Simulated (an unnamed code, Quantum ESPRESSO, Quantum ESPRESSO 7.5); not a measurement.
# 1T-CdF2, 1 layer: biaxial strain by an ASE script

Wanted: deformation of the bands of 1T-CdF2, 1 layer, driven from Python.

Program: Quantum ESPRESSO 7.5. Level of theory: plane-wave DFT, PBE, GBRV ultrasoft pseudopotentials (geometry by the unnamed code with PAW datasets; geometry under PBE). Results are calculated unless marked as measured.

### 1. Set-up

The cell holds 3 atoms: 2 F and 1 Cd. Its edges and angles: a = 2.723 Å, b = 2.723 Å, c = 17.334 Å, α = 90.0°, β = 90.0°, γ = 120.0°. It derives from CdF2. Vacuum lies along c.

This sheet is a model structure: its symmetry is held, and its stability is not tested here.

### 2. Relaxation with the unnamed code

A relaxation in the unnamed code fixes the structure of this slab for the runs on it.

input.yaml reads:

```yaml
crystal:
  lattice:
    - [2.723288, 0.0, 0.0]
    - [-1.361644, 2.3584365898, 0.0]
    - [0.0, 0.0, 17.3338078953]
  atoms:
    - { symbol: F, position: [0.6666666667, 0.3333333333, 0.4326804615] }
    - { symbol: Cd, position: [0.0, 0.0, 0.5] }
    - { symbol: F, position: [0.3333333333, 0.6666666667, 0.5673195385] }
kpoints:
  mp_grid: { grid: [12, 12, 1] }
hamiltonian:
  xc: pbe
scf:
  occupations: { method: fermi_dirac, width: 0.05 }
  convergence: { dr2_threshold: 1.0e-08 }
efield:
  axis: 3
  dipole_correction: true
  ramp_position: 0.97
  ramp_width: 0.04
relax:
  f_tol: 0.01
  cell: { fix: [c, alpha, beta] }
output:
  write_potential: true
  write_density: true
  volumetric_format: npy
```

Started as:

```console
$ dft run input.yaml --threads 4 --pin off --max-ram 8192MiB --backend cpu --events-out ev --progress --plain --runs-dir out
```

Numbers of over 12 decimals in the logs are rounded to 6 here.

The log of the run:

```text
Warning: relax.cell: scf.convergence.dr2_threshold = 1e-8 eV is looser than the 3e-10 eV advised for a relaxation that steers and ends on the stress (1e-10 eV for each atom of the cell: 3). What an SCF threshold leaves in a stress goes as its square root, and in the free energy as the threshold itself, and one threshold admits the most on a small cell: [figures from the program's tests cut] Set scf.convergence.dr2_threshold to 3e-10 eV or tighter. The threshold is an SCF's pass mark: one that does not reach it within its budget of iterations ends unconverged, or closes short of it on a stop that the run arms, and scf.convergence.dr2_threshold's page says what that costs each kind of run
Engine: dft, aarch64-unknown-linux-gnu
Pseudopotentials: kind: paw
Pseudopotential: F, paw, valence charge 7, recommended cutoff 420 eV (normal), F.paw
Pseudopotential: Cd, paw, valence charge 20, recommended cutoff 420 eV (normal), Cd.paw
Functional definition: PBE
  parameter kappa = 0.804
  parameter beta = 0.066725
  exchange = pbe_x(kappa = kappa, mu = beta*pi^2/3)
  correlation = pbe_c(beta = beta)
Crystal: 3 atoms, lattice volume = 111.330 Å³
Basis set: ecut = 420 eV, 2187 PW (Γ), exchange–correlation on 40×40×240 points (8 copies of the dense FFT grid, shifted against one another)
Bands: 21, of which v1, the nominal top of the filled ones, is band 17 counted from 1 (16 counted from 0)
Symmetry: 6 space group operations
k-points: 19 of 144 (time reversal used)
Non-local potential: F, projectors of the file, l = 0: 2, l = 1: 2, l = 2: 1
Non-local potential: Cd, projectors of the file, l = 0: 3, l = 1: 2, l = 2: 2, l = 3: 1
PAW form: soft (Blöchl's): semilocal exchange-correlation on the pseudo side does not see the compensation charge
PAW one-centre angular grid: F, 110 points (default); XC on 64 Gauss nodes
PAW one-centre angular grid: Cd, 590 points (default); XC on 64 Gauss nodes
Initial density: superposition of atomic densities (neutral atoms: chi_scale 0, normalization atom), corrected by the library's trained network
Initial wavefunctions: pseudopotential atomic-orbital guess
Functional: x = pbe(κ = 0.804, μ = 0.219515), c = pbe(β = 0.066725)
SCF iter   1: F=—  HF=-9867.057180 eV  |F-HF|=—  |Δ(HF+E_count)|=         —  Δρ=5.01e-3  dr2=3.30e-2  ethr=1.77e-3  p=-0.000 e·Å  D=-1.34e-4 V/Å  ΔV_dip=0.00 eV  dr2_dipole=4.34e-12  V_vac-E_F(+/−)=5.11/5.11 eV  ⟨swp⟩=8.2  Hψ=2357  notcnv=0
efield: sawtooth ramp at fractional position 0.9700 (set: `efield.ramp_position`, or a place that a band, a saddle search or an elastic batch's reference lends), width 0.0400; the density the first Hamiltonian is built on has a dipole p = -0.000 e·Å; the dipole correction subtracts the counter field D = -1.34e-4 V/Å, which shifts the + side's vacuum level by +0.00 eV against the − side's; the planar-averaged density in the ramp window peaks in size at 5.4e-5 e/Å³
preconditioner: auto → none  [insulator: Δε(μ)=4.391 eV  Ē_g=17.723 eV  σ=0.050 eV  W_gap=1.00  n_scr=12 (ndim 8)  ℏωp=17.9 eV  f_vac=0.724  D(μ)=0.00/eV (n_scr^D=0)  ε∞_Penn≈2.0]
SCF iter   2: F=—  HF=-9867.046666 eV  |F-HF|=—  |Δ(HF+E_count)|=   1.05e-2  Δρ=3.14e-3  dr2=8.08e-3  ethr=9.70e-5  p=-0.000 e·Å  D=-1.36e-4 V/Å  ΔV_dip=0.00 eV  dr2_dipole=3.24e-8  V_vac-E_F(+/−)=5.64/5.64 eV  ⟨swp⟩=3.3  Hψ=933  notcnv=0
SCF iter   3: F=—  HF=-9867.044244 eV  |F-HF|=—  |Δ(HF+E_count)|=   2.42e-3  Δρ=8.02e-4  dr2=1.16e-3  ethr=2.38e-5  p=-0.000 e·Å  D=-1.86e-5 V/Å  ΔV_dip=0.00 eV  dr2_dipole=4.86e-10  V_vac-E_F(+/−)=5.77/5.77 eV  ⟨swp⟩=3.1  Hψ=819  notcnv=0
SCF iter   4: F=—  HF=-9867.044042 eV  |F-HF|=—  |Δ(HF+E_count)|=   2.02e-4  Δρ=2.56e-4  dr2=9.07e-5  ethr=3.41e-6  p=-0.000 e·Å  D=-5.65e-5 V/Å  ΔV_dip=0.00 eV  dr2_dipole=1.66e-8  V_vac-E_F(+/−)=5.96/5.96 eV  ⟨swp⟩=3.6  Hψ=753  notcnv=0
SCF iter   5: F=—  HF=-9867.044251 eV  |F-HF|=—  |Δ(HF+E_count)|=   2.09e-4  Δρ=5.87e-5  dr2=3.85e-6  ethr=2.67e-7  p=0.000 e·Å  D=5.75e-5 V/Å  ΔV_dip=-0.00 eV  dr2_dipole=1.11e-8  V_vac-E_F(+/−)=6.03/6.03 eV  ⟨swp⟩=3.2  Hψ=729  notcnv=0
SCF iter   6: F=—  HF=-9867.044267 eV  |F-HF|=—  |Δ(HF+E_count)|=   1.61e-5  Δρ=2.88e-5  dr2=9.00e-7  ethr=1.13e-8  p=-0.000 e·Å  D=-1.29e-4 V/Å  ΔV_dip=0.00 eV  dr2_dipole=8.94e-8  V_vac-E_F(+/−)=6.04/6.03 eV  ⟨swp⟩=3.0  Hψ=875  notcnv=0
SCF iter   7: F=—  HF=-9867.044267 eV  |F-HF|=—  |Δ(HF+E_count)|=   1.91e-7  Δρ=1.12e-5  dr2=1.01e-7  ethr=2.65e-9  p=0.000 e·Å  D=3.67e-5 V/Å  ΔV_dip=-0.00 eV  dr2_dipole=5.82e-9  V_vac-E_F(+/−)=6.04/6.04 eV  ⟨swp⟩=2.8  Hψ=781  notcnv=0
SCF iter   8: F=-9867.044267 eV  HF=-9867.044267 eV  |F-HF|=3.73e-9  |Δ(HF+E_count)|=   5.69e-9  Δρ=2.98e-6  dr2=7.49e-9  ethr=2.94e-11  p=-0.000 e·Å  D=-3.24e-6 V/Å  ΔV_dip=0.00 eV  dr2_dipole=1.78e-10  V_vac-E_F(+/−)=6.04/6.04 eV  ⟨swp⟩=8.8  Hψ=3236  notcnv=0
SCF 1 converged in 8 iterations: F = -9867.044267 eV  dr2 = 7.49e-9
  greatest PAW one-centre occupation: 1.002 electrons in one spin orbital (limit 2), on the Cd atom at site 1 (counted from 0), in its partial waves of l = 1
relax step   1: F+E_penalty+E_count = -9867.04426721 eV  Δ(F+E_penalty+E_count) = +0.000e0 eV  max|allowed force component| = 7.165e0 eV/Å  Δτ_max = 0.0000 Å  P = +31.469 GPa  Ω = 111.330 Å³  fix = [c, alpha, beta]  reactions: c +24.063 GPa  (8 SCF iters, accepted)
Crystal: 3 atoms, lattice volume = 122.436 Å³
Basis set: ecut = 420 eV, 2421 PW (Γ), exchange–correlation on 40×40×240 points (8 copies of the dense FFT grid, shifted against one another)
Initial density: handed on by an earlier stage of this run
Initial wavefunctions: those handed on with the density
iter 1 solved again at ethr=7.19e-4 eV; its pass at ethr=3.10e-3 eV (dr2=2.45e-1 eV) is discarded
SCF iter   1: F=—  HF=-9869.896588 eV  |F-HF|=—  |Δ(HF+E_count)|=         —  Δρ=1.73e-2  dr2=2.43e-1  ethr=7.19e-4  p=-0.000 e·Å  D=-6.58e-6 V/Å  ΔV_dip=0.00 eV  dr2_dipole=4.41e-10  V_vac-E_F(+/−)=6.50/6.50 eV  ⟨swp⟩=1.0  Hψ=2775  notcnv=0
efield: sawtooth ramp at fractional position 0.9700 (set: `efield.ramp_position`, or a place that a band, a saddle search or an elastic batch's reference lends), width 0.0400; the density the first Hamiltonian is built on has a dipole p = -0.000 e·Å; the dipole correction subtracts the counter field D = -6.58e-6 V/Å, which shifts the + side's vacuum level by +0.00 eV against the − side's; the planar-averaged density in the ramp window peaks in size at 1.2e-6 e/Å³
[...]
relax step  17: F+E_penalty+E_count = -9871.95616442 eV  Δ(F+E_penalty+E_count) = -1.130e-2 eV  max|allowed force component| = 2.319e-3 eV/Å  Δτ_max = 0.0000 Å  P = +0.040 GPa  Ω = 188.932 Å³  fix = [c, alpha, beta]  reactions: c +0.003 GPa  stress off target by 5.77e-2 GPa on what of the cell is left free  SCF on the basis re-selected at this cell (its energy is not comparable with the rows above)  (6 SCF iters)
relax step  18: F+E_penalty+E_count = -9871.95578892 eV  Δ(F+E_penalty+E_count) = +3.755e-4 eV  max|allowed force component| = 3.065e-4 eV/Å  Δτ_max = 0.0030 Å  P = +0.002 GPa  Ω = 189.486 Å³  energy of the carried Pulay correction = -4.708e-4 eV  fix = [c, alpha, beta]  reactions: c +0.001 GPa  (5 SCF iters, accepted)
iter 1 solved again at ethr=4.03e-7 eV; its pass at ethr=3.10e-3 eV (dr2=1.37e-4 eV) is discarded
SCF iter   1: F=—  HF=-9871.956228 eV  |F-HF|=—  |Δ(HF+E_count)|=         —  Δρ=1.86e-5  dr2=9.67e-8  ethr=4.03e-7  p=-0.000 e·Å  D=-1.34e-6 V/Å  ΔV_dip=0.00 eV  dr2_dipole=1.82e-10  V_vac-E_F(+/−)=6.77/6.77 eV  ⟨swp⟩=3.6  Hψ=3123  notcnv=0
efield: sawtooth ramp at fractional position 0.9700 (set: `efield.ramp_position`, or a place that a band, a saddle search or an elastic batch's reference lends), width 0.0400; the density the first Hamiltonian is built on has a dipole p = -0.000 e·Å; the dipole correction subtracts the counter field D = -1.34e-6 V/Å, which shifts the + side's vacuum level by +0.00 eV against the − side's; the planar-averaged density in the ramp window peaks in size at 9.6e-8 e/Å³
eigensolver tolerance schedule: the retry pair's looser diagonalisation over-reported the residual by 1416.07 of it (diagonalisation noise at 0.23 of the residual, at the tolerance the schedule requests for it); recorded, not acted on — ethr = c·dr2/N_el stays at c = 1.0e-1
preconditioner: auto → none  [insulator: Δε(μ)=3.871 eV  Ē_g=14.532 eV  σ=0.050 eV  W_gap=1.00  n_scr=16 (ndim 8)  ℏωp=13.8 eV  f_vac=0.754  D(μ)=0.00/eV (n_scr^D=0)  ε∞_Penn≈1.9]
SCF iter   2: F=—  HF=-9871.956292 eV  |F-HF|=—  |Δ(HF+E_count)|=   6.40e-5  Δρ=8.27e-6  dr2=4.39e-8  ethr=2.84e-10  p=0.000 e·Å  D=7.99e-6 V/Å  ΔV_dip=-0.00 eV  dr2_dipole=1.94e-10  V_vac-E_F(+/−)=6.77/6.77 eV  ⟨swp⟩=3.3  Hψ=863  notcnv=0
SCF iter   3: F=—  HF=-9871.956300 eV  |F-HF|=—  |Δ(HF+E_count)|=   7.63e-6  Δρ=5.04e-6  dr2=1.21e-8  ethr=1.29e-10  p=-0.000 e·Å  D=-1.28e-6 V/Å  ΔV_dip=0.00 eV  dr2_dipole=1.83e-10  V_vac-E_F(+/−)=6.77/6.77 eV  ⟨swp⟩=2.4  Hψ=642  notcnv=0
iter 4 met the thresholds in force, and the SCF goes on: an eigenvalue changes by 5.42 meV, over its tolerance of 3.16 meV (output.eigenvalues, Limitations)
SCF iter   4: F=-9871.956305 eV  HF=-9871.956304 eV  |F-HF|=3.27e-7  |Δ(HF+E_count)|=   4.68e-6  Δρ=1.05e-6  dr2=1.51e-9  ethr=2.94e-11  p=0.000 e·Å  D=5.90e-6 V/Å  ΔV_dip=-0.00 eV  dr2_dipole=5.99e-11  V_vac-E_F(+/−)=6.77/6.77 eV  ⟨swp⟩=13.2  Hψ=2923  notcnv=0
iter 5 met the thresholds in force, and the SCF goes on: an eigenvalue changes by 6.90 meV, over its tolerance of 3.16 meV (output.eigenvalues, Limitations)
SCF iter   5: F=-9871.956305 eV  HF=-9871.956304 eV  |F-HF|=1.62e-7  |Δ(HF+E_count)|=   1.66e-7  Δρ=3.94e-7  dr2=8.16e-11  ethr=4.44e-12  p=0.000 e·Å  D=3.10e-6 V/Å  ΔV_dip=-0.00 eV  dr2_dipole=3.54e-13  V_vac-E_F(+/−)=6.77/6.77 eV  ⟨swp⟩=6.7  Hψ=2420  notcnv=0
Mixer restart at iter 5: flushing history
SCF iter   6: F=-9871.956305 eV  HF=-9871.956305 eV  |F-HF|=1.02e-10  |Δ(HF+E_count)|=   1.62e-7  Δρ=2.37e-7  dr2=8.60e-11  ethr=1.00e-12  p=0.000 e·Å  D=3.92e-6 V/Å  ΔV_dip=-0.00 eV  dr2_dipole=3.25e-12  V_vac-E_F(+/−)=6.77/6.77 eV  ⟨swp⟩=6.3  Hψ=2284  notcnv=0
SCF 19 converged in 6 iterations: F = -9871.956305 eV  dr2 = 8.60e-11
relax step  19: F+E_penalty+E_count = -9871.95630452 eV  Δ(F+E_penalty+E_count) = -5.156e-4 eV  max|allowed force component| = 3.762e-4 eV/Å  Δτ_max = 0.0000 Å  P = +0.003 GPa  Ω = 189.486 Å³  fix = [c, alpha, beta]  reactions: c +0.000 GPa  stress off target by 3.96e-3 GPa on what of the cell is left free  SCF on the basis re-selected at this cell (its energy is not comparable with the rows above)  (6 SCF iters)
basis re-selected at this cell: Δ(F+E_penalty+E_count) = -5.156e-4 eV, ΔP = +0.001 GPa vs the last step (what re-selecting the basis moved, of the pressure what is left beyond the Pulay correction that the steps carried, after the strain that the cell walked since its last selection, with what the two solves' SCF thresholds leave and, on support functions, any second-order correction that the steps lacked; it is no m [...]
WARN: The output density's exchange-correlation potential varies sharply where the density is thin. Do not read a vacuum level from v_tot or v_xc, or from such a field of the output density. On a cell that repeats whose density bears no net charge and no dipole along the vacuum's axis use v_es (v_loc + v_h of the components); under efield.dipole_correction with no amplitude use v_es + v_field, which holds any externa [...]
SCF converged after 6 iterations
an eigenvalue changed by more than its tolerance at an iteration that met the thresholds in force, so the SCF went on 2 times, its first undamped step at iteration 5: the last check found none over its tolerance
Free energy (F): -9871.956305 eV
Harris-Foulkes:  -9871.956305 eV  (|F-HF|=1.02e-10)
Internal energy: -9871.956305 eV  (E = F + TS)
E sigma→0 (E₀):  -9871.956305 eV
Fermi energy:    -3.644574 eV
Dipole field:    D = 0.000001 V/Å  (p = 0.000002 e·Å, saw-weighted, corrected)
Work function:   Φ+ = 6.7713 eV   Φ− = 6.7714 eV
Levels:          The Fermi level and band energies are counted from a zero that moves with the ramp; work functions are not
--- Per-component energies (eV) ---
  E_band       = -888.396607
  E_kinetic    = 916.372924
  E_local      = -24024.752333  (includes V_loc(G=0)·N_el)
  E_nonlocal   = 183.624834
  E_hartree    = 11568.603614
  E_xc         = -334.587954
  E_vxc        = -423.767546  (∫ρ·V_xc dr)
  E_paw        = -4487.240931  (= ΣΔE_a)
  E_vpaw       = -677.085552  (= ΣTr[D̂ρ^β])
  E_aug_tail   = 0.004129  (compensation charges beyond the density's cutoff)
  E_efield     = 0.000000  (sawtooth field / dipole correction)
  E_vefield    = -0.000008  (∫n·V_field dr)
  E_ewald      = 6306.019412
  E_smearing   = -0.000000  (= −TS)
  E_closure    = -0.000000  (closes the sum)
  Σ components = -9871.956305   (vs F -9871.956305, Δ=0.00e0)
--- Forces (eV/Å), atoms counted from 1 ---
  atom   1  F     -0.00000000     0.00000000    -0.00033398
  atom   2  Cd     0.00000000     0.00000000    -0.00004399
  atom   3  F      0.00000000    -0.00000000     0.00037533
  max |Σ_I F_I| component: 2.64e-6 eV/Å
--- Stress (GPa, compression-positive) ---
        0.003964       0.000000       0.000000
        0.000000       0.003964       0.000000
        0.000000       0.000000       0.000102
  P = ⅓ Tr σ = 0.0027 GPa (0.027 kbar)
--- Band table (eV; the first three rows and the last of 19) ---
  k-point 0: bands = [... 13 lower, -6.8154, -6.4672, -5.6656, -5.6656, -1.7945, 1.6026, 2.9546, 3.6890]
  k-point 1: bands = [... 13 lower, -6.7872, -6.4382, -5.7583, -5.6811, -1.6001, 1.7372, 3.0590, 3.8095]
  k-point 2: bands = [... 13 lower, -6.8306, -6.3658, -5.9860, -5.7105, -1.0693, 2.1146, 3.3701, 4.1644]
  k-point 18: bands = [... 13 lower, -7.3971, -7.1196, -5.9216, -5.9216, 2.1318, 5.2182, 5.4309, 5.4309]
--- Relaxed structure (15 steps of the walk, 15 accepted, 4 SCFs on fresh bases) ---
  F+E_penalty+E_count = -9871.95630452 eV   max|allowed force component| = 3.762e-4 eV/Å   (the final SCF, on the basis selected at the relaxed cell)
  cell:  # Å, volume = 189.4862 Å³
    - [3.552847, 0, 0]
    - [-1.776423, 3.076856, 0]
    - [0, 0, 17.3338078953]
  atoms:
    - { symbol: F, position: [0.666667, 0.333333, 0.442630] }
    - { symbol: Cd, position: [0, 0, 0.500000] }
    - { symbol: F, position: [0.333333, 0.666667, 0.557370] }
```

The job ended after 22 s (4 threads of Arm Neoverse V2, shared host; peak memory 0.47 GiB; 81 s of CPU time).

Relaxation path:

```csv
step,energy less that of the first step (eV),largest force component (eV/Å),pressure (GPa),volume (Å³)
1,0.0000,7.1654,31.47,111.33
2,-2.7553,2.4559,13.30,122.44
3,-3.6347,0.8390,5.76,134.07
4,-3.9493,0.1280,0.82,146.34
5,-3.9623,0.0066,-0.64,150.51
6,-3.9631,0.0047,-0.47,149.99
7*,-4.3939,0.0274,3.09,149.99
8,-4.6264,0.0174,2.08,160.50
9,-4.7669,0.0250,0.59,173.82
10,-4.7688,0.0035,-0.24,181.07
11,-4.7726,0.0044,-0.05,179.71
12*,-4.8837,0.0084,0.65,179.71
13,-4.9009,0.0055,0.24,185.33
14,-4.8982,0.1133,0.21,189.05
15,-4.9001,0.0141,-0.04,189.29
16,-4.9006,0.0012,0.01,188.93
17*,-4.9119,0.0023,0.04,188.93
18,-4.9115,0.0003,0.00,189.49
19*,-4.9120,0.0004,0.00,189.49
```

Relaxation steps marked * repeat the geometry before them on a plane-wave basis chosen anew for their cell, so energy and pressure can jump there.

```csv
cell as run,before,after,change
a (Å),2.723,3.553,+30.5 %
b (Å),2.723,3.553,+30.5 %
```

The atoms that moved most (Å, along periodic axes as changes of fractional coordinates times the final cell, across vacuum about the mean position):

```csv
atom,dx,dy,dz,length
F3,0.000,0.000,-0.172,0.172
F1,0.000,0.000,0.172,0.172
```

Final coordinates:

```xyz
3
Lattice="3.5528 0.0000 0.0000 -1.7764 3.0769 0.0000 0.0000 0.0000 17.3338" Properties=species:S:1:pos:R:3
F     1.7764    1.0256    7.6725
Cd    0.0000    0.0000    8.6669
F     0.0000    2.0512    9.6613
```

Numbers from this step:

```
free energy                                                      : -9871.9563 eV
Fermi energy                                                     : -3.645 eV
gap by band count                                                : 3.871 eV
symmetry operations                                              : 6
dipole along the normal                                          : 1.50e-6 e·Å
vacuum level at the upper face over a Fermi level inside the gap : 6.771 eV
vacuum level at the lower face over a Fermi level inside the gap : 6.771 eV
```

(Part 1 of 2 ends here.)

[Logs are printed without paths, hosts, clocks, repeated set-up lines and the standing remarks that a program may print on its own settings, such as how far it seeks lower states.]

[Hosts, paths, dates, database ids (printed as entryN), source tags and the programs' standing remarks are cut or masked in the printed files.]

[Maps of the electrostatic potential energy from the unnamed code leave out the sawtooth potential of an applied field or a dipole correction, so their vacuum need not be flat; planar profiles and work functions include it.]
